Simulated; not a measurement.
# Be(0001) + 1 ML S (top) / vacuum / Be(0001) under bias

Wanted: I(V), the biased transmission and the potential profile of Be(0001) + 1 ML S (top) / vacuum / Be(0001).

Main program and level: unnamed code; plane-wave DFT, PBE, PAW files; relaxation of a short slab with its outermost layers held, in the first sound run; inputs show where later runs differ.

## 1. The structure

The cell holds 9 atoms: 8 Be and 1 S. Its edges and angles: a = 2.287 Å, b = 2.287 Å, c = 32.423 Å, α = 90.0°, β = 90.0°, γ = 120.0°. It derives from Be. Vacuum lies along c.

## 2. Relaxation of a short slab

The distances at the junction aren't known in advance. A short slab of four layers a side finds them cheaply; its lowest layers are held, and so are the top ones, which fixes the distance between the electrodes.

input.yaml reads:

```yaml
crystal:
  lattice:
    - [2.2866, 0.0, 0.0]
    - [-1.1433, 1.9802536883, 0.0]
    - [0.0, 0.0, 32.4232]
  atoms:
    - { symbol: Be, position: [0.3333333333, 0.6666666667, 0.1850526783] }
    - { symbol: Be, position: [0.0, 0.0, 0.2403109502] }
    - { symbol: Be, position: [0.3333333333, 0.6666666667, 0.295569222] }
    - { symbol: Be, position: [0.0, 0.0, 0.3508274939] }
    - { symbol: S, position: [0.0, 0.0, 0.4178566582] }
    - { symbol: Be, position: [0.0, 0.0, 0.5566461669] }
    - { symbol: Be, position: [0.3333333333, 0.6666666667, 0.6119044388] }
    - { symbol: Be, position: [0.0, 0.0, 0.6671627107] }
    - { symbol: Be, position: [0.3333333333, 0.6666666667, 0.7224209825] }
kpoints:
  mp_grid: { grid: [13, 13, 1] }
hamiltonian:
  xc: pbe
scf:
  occupations: { method: fermi_dirac, width: 0.1 }
relax:
  f_tol: 0.03
  max_steps: 80
  constraints: [{ sites: [0, 1, 8, 7] }]
output:
  write_potential: true
  write_density: true
  volumetric_format: npy
```

Command:

```bash
dft run input.yaml --threads 8 --pin off --max-ram 14336MiB --backend cpu --events-out ev --progress --plain --runs-dir out
```

Numbers of over 12 decimals in the logs are rounded to 6 here.

The log of the run:

```text
Engine: dft, aarch64-unknown-linux-gnu
Pseudopotentials: kind: paw
Pseudopotential: Be, paw, valence charge 2, recommended cutoff 420 eV (normal), Be.paw
Pseudopotential: S, paw, valence charge 6, recommended cutoff 420 eV (normal), S.paw
Functional definition: PBE
  parameter kappa = 0.804
  parameter beta = 0.066725
  exchange = pbe_x(kappa = kappa, mu = beta*pi^2/3)
  correlation = pbe_c(beta = beta)
Crystal: 9 atoms, lattice volume = 146.814 Å³
Basis set: ecut = 420 eV, 2857 PW (Γ), exchange–correlation on 32×32×450 points (8 copies of the dense FFT grid, shifted against one another)
Bands: 20, of which v1, the nominal top of the filled ones, is band 11 counted from 1 (10 counted from 0)
Symmetry: 6 space group operations
Space group: P3m1 (ITA 156), of the structure as read, at distance tolerance 5.3e-5 Å
k-points: 21 of 169 (time reversal used)
Non-local potential: Be, projectors of the file, l = 0: 2, l = 1: 2, l = 2: 1
Non-local potential: S, projectors of the file, l = 0: 2, l = 1: 2, l = 2: 2
PAW form: soft (Blöchl's): semilocal exchange-correlation on the pseudo side does not see the compensation charge
PAW one-centre angular grid: Be, 110 points (default); XC on 64 Gauss nodes
PAW one-centre angular grid: S, 110 points (default); XC on 64 Gauss nodes
Initial density: superposition of atomic densities (neutral atoms: chi_scale 0, normalization atom), corrected by the library's trained network
Initial wavefunctions: pseudopotential atomic-orbital guess
Functional: x = pbe(κ = 0.804, μ = 0.219515), c = pbe(β = 0.066725)
SCF iter   1: F=—  HF=-1641.035223 eV  |F-HF|=—  |Δ(HF+E_count)|=         —  Δρ=8.27e-3  dr2=2.94e0  ethr=1.77e-3  ⟨swp⟩=11.1  Hψ=3855  notcnv=0  defer=19
preconditioner: auto → LDOS  [metal: Δε(μ)=0.018 eV  Ē_g=8.996 eV  σ=0.100 eV  W_gap=0.04  n_scr=20 (ndim 8)  ℏωp=14.2 eV  f_vac=0.343  D(μ)=3.13/eV (n_scr^D=20)  β→1.0]
SCF iter   2: F=—  HF=-1640.969364 eV  |F-HF|=—  |Δ(HF+E_count)|=   6.59e-2  Δρ=2.68e-3  dr2=1.58e-1  ethr=1.77e-3  ⟨swp⟩=1.7  Hψ=647  notcnv=0  defer=23
SCF iter   3: F=—  HF=-1640.964695 eV  |F-HF|=—  |Δ(HF+E_count)|=   4.67e-3  Δρ=1.55e-3  dr2=2.65e-2  ethr=7.16e-4  ⟨swp⟩=1.8  Hψ=465  notcnv=0  defer=30
SCF iter   4: F=—  HF=-1640.961800 eV  |F-HF|=—  |Δ(HF+E_count)|=   2.89e-3  Δρ=4.45e-4  dr2=5.48e-3  ethr=1.20e-4  ⟨swp⟩=1.6  Hψ=457  notcnv=0  defer=30
SCF iter   5: F=—  HF=-1640.961665 eV  |F-HF|=—  |Δ(HF+E_count)|=   1.36e-4  Δρ=1.46e-4  dr2=4.12e-4  ethr=2.49e-5  ⟨swp⟩=1.1  Hψ=430  notcnv=0  defer=30
SCF iter   6: F=—  HF=-1640.961643 eV  |F-HF|=—  |Δ(HF+E_count)|=   2.16e-5  Δρ=5.54e-5  dr2=2.32e-5  ethr=1.87e-6  ⟨swp⟩=2.2  Hψ=582  notcnv=0  defer=30
SCF iter   7: F=-1640.961637 eV  HF=-1640.961641 eV  |F-HF|=3.99e-6  |Δ(HF+E_count)|=   2.31e-6  Δρ=2.58e-5  dr2=4.59e-6  ethr=1.02e-7  ⟨swp⟩=13.1  Hψ=3338  notcnv=0
SCF 1 converged in 7 iterations: F = -1640.961637 eV  dr2 = 4.59e-6
  greatest PAW one-centre occupation: 0.892 electrons in one spin orbital (limit 2), on the S atom at site 4 (counted from 0), in its partial waves of l = 0
relax step   1: F+E_penalty+E_count = -1640.96163663 eV  Δ(F+E_penalty+E_count) = +0.000e0 eV  max|allowed force component| = 2.072e-1 eV/Å  Δτ_max = 0.0000 Å  (7 SCF iters, dr2 threshold 2.25e-5 eV, accepted)
Initial density: handed on by an earlier stage of this run
Initial wavefunctions: those handed on with the density
iter 1 solved again at ethr=5.08e-4 eV; its pass at ethr=3.10e-3 eV (dr2=1.12e-1 eV) is discarded
SCF iter   1: F=—  HF=-1640.978888 eV  |F-HF|=—  |Δ(HF+E_count)|=         —  Δρ=2.11e-3  dr2=1.06e-1  ethr=5.08e-4  ⟨swp⟩=2.0  Hψ=1882  notcnv=0  defer=37
preconditioner: auto → LDOS  [metal: Δε(μ)=0.089 eV  Ē_g=9.062 eV  σ=0.100 eV  W_gap=0.22  n_scr=20 (ndim 8)  ℏωp=14.2 eV  f_vac=0.338  D(μ)=2.47/eV (n_scr^D=18)  β→1.0]
SCF iter   2: F=—  HF=-1640.975339 eV  |F-HF|=—  |Δ(HF+E_count)|=   3.55e-3  Δρ=8.95e-4  dr2=1.27e-2  ethr=4.83e-4  ⟨swp⟩=2.0  Hψ=469  notcnv=0  defer=37
SCF iter   3: F=—  HF=-1640.974042 eV  |F-HF|=—  |Δ(HF+E_count)|=   1.30e-3  Δρ=1.76e-4  dr2=3.98e-4  ethr=5.79e-5  ⟨swp⟩=1.9  Hψ=520  notcnv=0  defer=37
SCF iter   4: F=—  HF=-1640.974071 eV  |F-HF|=—  |Δ(HF+E_count)|=   2.92e-5  Δρ=4.88e-5  dr2=2.32e-5  ethr=1.81e-6  ⟨swp⟩=1.9  Hψ=572  notcnv=0  defer=37
SCF iter   5: F=—  HF=-1640.974071 eV  |F-HF|=—  |Δ(HF+E_count)|=   2.70e-7  Δρ=2.18e-5  dr2=3.81e-6  ethr=1.22e-8  ⟨swp⟩=12.6  Hψ=3251  notcnv=0
SCF iter   6: F=-1640.974070 eV  HF=-1640.974071 eV  |F-HF|=3.52e-7  |Δ(HF+E_count)|=   2.37e-7  Δρ=8.05e-6  dr2=4.63e-7  ethr=1.22e-8  ⟨swp⟩=11.8  Hψ=3026  notcnv=0
SCF 2 converged in 6 iterations: F = -1640.974070 eV  dr2 = 4.63e-7
relax step   2: F+E_penalty+E_count = -1640.97407027 eV  Δ(F+E_penalty+E_count) = -1.243e-2 eV  max|allowed force component| = 1.440e-1 eV/Å  Δτ_max = 0.0562 Å  (6 SCF iters, dr2 threshold 2.68e-6 eV, accepted)
iter 1 solved again at ethr=7.76e-4 eV; its pass at ethr=3.10e-3 eV (dr2=1.71e-1 eV) is discarded
SCF iter   1: F=—  HF=-1640.990161 eV  |F-HF|=—  |Δ(HF+E_count)|=         —  Δρ=3.94e-3  dr2=1.60e-1  ethr=7.76e-4  ⟨swp⟩=1.8  Hψ=2200  notcnv=0  defer=36
preconditioner: auto → LDOS  [metal: Δε(μ)=0.031 eV  Ē_g=9.043 eV  σ=0.100 eV  W_gap=0.08  n_scr=20 (ndim 8)  ℏωp=14.2 eV  f_vac=0.338  D(μ)=2.45/eV (n_scr^D=16)  β→1.0]
SCF iter   2: F=—  HF=-1640.982246 eV  |F-HF|=—  |Δ(HF+E_count)|=   7.92e-3  Δρ=1.02e-3  dr2=1.99e-2  ethr=7.26e-4  ⟨swp⟩=1.8  Hψ=463  notcnv=0  defer=36
SCF iter   3: F=—  HF=-1640.980734 eV  |F-HF|=—  |Δ(HF+E_count)|=   1.51e-3  Δρ=3.60e-4  dr2=2.30e-3  ethr=9.03e-5  ⟨swp⟩=1.8  Hψ=546  notcnv=0  defer=36
SCF iter   4: F=—  HF=-1640.980609 eV  |F-HF|=—  |Δ(HF+E_count)|=   1.25e-4  Δρ=1.34e-4  dr2=3.40e-4  ethr=1.04e-5  ⟨swp⟩=2.1  Hψ=536  notcnv=0  defer=36
SCF iter   5: F=—  HF=-1640.980621 eV  |F-HF|=—  |Δ(HF+E_count)|=   1.16e-5  Δρ=3.84e-5  dr2=1.96e-5  ethr=1.55e-6  ⟨swp⟩=1.5  Hψ=475  notcnv=0  defer=36
SCF iter   6: F=—  HF=-1640.980621 eV  |F-HF|=—  |Δ(HF+E_count)|=   9.28e-8  Δρ=1.14e-5  dr2=1.76e-6  ethr=8.91e-8  ⟨swp⟩=2.1  Hψ=571  notcnv=0  defer=36
SCF iter   7: F=-1640.980621 eV  HF=-1640.980621 eV  |F-HF|=1.24e-7  |Δ(HF+E_count)|=   8.49e-8  Δρ=4.39e-6  dr2=1.62e-7  ethr=5.89e-9  ⟨swp⟩=11.6  Hψ=2968  notcnv=0
SCF 3 converged in 7 iterations: F = -1640.980621 eV  dr2 = 1.62e-7
relax step   3: F+E_penalty+E_count = -1640.98062068 eV  Δ(F+E_penalty+E_count) = -6.550e-3 eV  max|allowed force component| = 6.912e-2 eV/Å  Δτ_max = 0.0881 Å  (7 SCF iters, dr2 threshold 1.30e-6 eV, accepted)
[...]
relax step   4: F+E_penalty+E_count = -1640.98100003 eV  Δ(F+E_penalty+E_count) = -3.793e-4 eV  max|allowed force component| = 1.267e-2 eV/Å  Δτ_max = 0.0073 Å  (6 SCF iters, dr2 threshold 1.10e-6 eV, accepted)
iter 1 solved again at ethr=6.05e-10 eV; its pass at ethr=3.10e-3 eV (dr2=1.33e-7 eV) is discarded
SCF iter   1: F=—  HF=-1640.980990 eV  |F-HF|=—  |Δ(HF+E_count)|=         —  Δρ=4.74e-6  dr2=1.32e-7  ethr=6.05e-10  ⟨swp⟩=1.0  Hψ=1344  notcnv=0  defer=35
preconditioner: auto → LDOS  [metal: Δε(μ)=0.038 eV  Ē_g=9.057 eV  σ=0.100 eV  W_gap=0.09  n_scr=20 (ndim 8)  ℏωp=14.2 eV  f_vac=0.338  D(μ)=2.40/eV (n_scr^D=16)  β→1.0]
SCF iter   2: F=-1640.981000 eV  HF=-1640.981000 eV  |F-HF|=5.36e-8  |Δ(HF+E_count)|=   1.03e-5  Δρ=3.25e-6  dr2=7.18e-8  ethr=4.55e-10  ⟨swp⟩=9.7  Hψ=3051  notcnv=0
SCF 5 converged in 2 iterations: F = -1640.981000 eV  dr2 = 7.18e-8
relax step   5: F+E_penalty+E_count = -1640.98100015 eV  Δ(F+E_penalty+E_count) = -1.148e-7 eV  max|allowed force component| = 1.275e-2 eV/Å  Δτ_max = 0.0000 Å  (2 SCF iters, accepted)
NSCF: frozen V_eff on 21 k-points
the band table was solved once a step of the walk had ended and its energy, with any forces and stress, was formed, with the checks that follow a solve (3728 applications of the Hamiltonian). They found nothing against the state; the energy, forces and stress were not computed again (output.eigenvalues in the input reference)
WARN: The input density's exchange-correlation potential varies sharply where the density is thin. Do not read a vacuum level from v_tot or v_xc, or from such a field of the output density. On a cell that repeats whose density bears no net charge and no dipole along the vacuum's axis use v_es (v_loc + v_h of the components); under efield.dipole_correction with no amplitude use v_es + v_field, which holds any external [...]
SCF converged after 2 iterations
Free energy (F): -1640.981000 eV
Harris-Foulkes:  -1640.981000 eV  (|F-HF|=5.36e-8)
Internal energy: -1640.905462 eV  (E = F + TS)
E sigma→0 (E₀):  -1640.943231 eV
Entropy (-TS):   -0.075538 eV (-8.393 meV/atom)
Fermi energy:    2.020992 eV
--- Per-component energies (eV) ---
  E_band       = -70.574309
  E_kinetic    = 272.367994
  E_local      = -9659.674342  (includes V_loc(G=0)·N_el)
  E_nonlocal   = 65.922178
  E_hartree    = 4759.598265
  E_xc         = -253.789828
  E_vxc        = -251.951052  (∫ρ·V_xc dr)
  E_paw        = -1076.816823  (= ΣΔE_a)
  E_vpaw       = -16.448905  (= ΣTr[D̂ρ^β])
  E_aug_tail   = -0.000004  (compensation charges beyond the density's cutoff)
  E_ewald      = 4251.487098
  E_smearing   = -0.075538  (= −TS)
  E_closure    = -0.000000  (closes the sum)
  Σ components = -1640.981000   (vs F -1640.981000, Δ=0.00e0)
--- Forces (eV/Å), atoms counted from 1 ---
  atom   1  Be    -0.00000000    -0.00000000    -0.15737246
  atom   2  Be     0.00000000     0.00000000     0.18471391
  atom   3  Be    -0.00000000    -0.00000000    -0.00345988
  atom   4  Be     0.00000000     0.00000000     0.01275064
  atom   5  S     -0.00000000    -0.00000000    -0.01133563
  atom   6  Be     0.00000000     0.00000000     0.00354769
  atom   7  Be    -0.00000000    -0.00000000    -0.00054747
  atom   8  Be     0.00000000     0.00000000    -0.20388405
  atom   9  Be    -0.00000000    -0.00000000     0.17554346
  max |Σ_I F_I| component: 4.38e-5 eV/Å
--- Band table (eV; the first three rows and the last of 21) ---
  k-point 0: bands = [... 7 lower, -4.2658, -1.2652, -0.7265, -0.1449, 1.8240, 5.4089, 6.0577, 6.7956, ... 5 higher]
  k-point 1: bands = [... 7 lower, -4.0846, -1.0920, -0.5429, 0.0663, 1.9865, 5.5291, 6.1832, 6.9934, ... 5 higher]
  k-point 2: bands = [... 7 lower, -3.5462, -0.5828, -0.0043, 0.6981, 2.4497, 5.1373, 5.9533, 6.7385, ... 5 higher]
  k-point 20: bands = [... 7 lower, 1.1064, 1.6050, 2.0455, 2.0512, 2.2684, 2.4827, 2.6966, 3.0741, ... 5 higher]
--- Relaxed structure (5 steps of the walk, 5 accepted, 0 SCFs on fresh bases) ---
  F+E_penalty+E_count = -1640.98100015 eV   max|allowed force component| = 1.275e-2 eV/Å
  atoms:
    - { symbol: Be, position: [0.333333, 0.666667, 0.185053] }
    - { symbol: Be, position: [0.0, -2.375785896462145e-17, 0.240311] }
    - { symbol: Be, position: [0.333333, 0.666667, 0.295554] }
    - { symbol: Be, position: [-1.8087218881727716e-18, -2.3757858964621446e-17, 0.349104] }
    - { symbol: S, position: [-3.724293820350516e-18, -2.3757858964621442e-17, 0.414308] }
    - { symbol: Be, position: [-3.3131577183981432e-18, -2.375785896462144e-17, 0.553489] }
    - { symbol: Be, position: [0.333333, 0.666667, 0.610532] }
    - { symbol: Be, position: [0.0, -2.375785896462145e-17, 0.667163] }
    - { symbol: Be, position: [0.333333, 0.666667, 0.722421] }
```

The job ended after 4.6 s (8 threads of Arm Neoverse V1, shared host; peak memory 0.49 GiB).

Relaxation path:

```tsv
step	energy less that of the first step (eV)	largest force component (eV/Å)
1	0.0000	0.2072
2	-0.0124	0.1440
3	-0.0190	0.0691
4	-0.0194	0.0127
5	-0.0194	0.0128
```

Forces are held to the 6 operations that the run works with; a distortion that breaks them can't arise in this run.

The atoms that moved most (Å):

```tsv
atom	dx	dy	dz	length
S5	0.000	0.000	-0.115	0.115
Be6	0.000	0.000	-0.102	0.102
Be4	0.000	0.000	-0.056	0.056
Be7	0.000	0.000	-0.044	0.044
```

This step gave:

```
free energy             : -1640.9810 eV
energy at zero smearing : -1640.9432 eV
Fermi energy            : 2.021 eV
```

The largest force component on a free atom ends at 0.013 eV/Å, under the tolerance of 0.03, after 5 steps.

(Part 1 of 2 ends here.)

[Logs are printed without paths, hosts, clocks, repeated set-up lines and the standing remarks that a program may print on its own settings, such as how far it seeks lower states.]

[Hosts, paths, dates, database ids (printed as entryN), source tags and the programs' standing remarks are cut or masked in the printed files.]
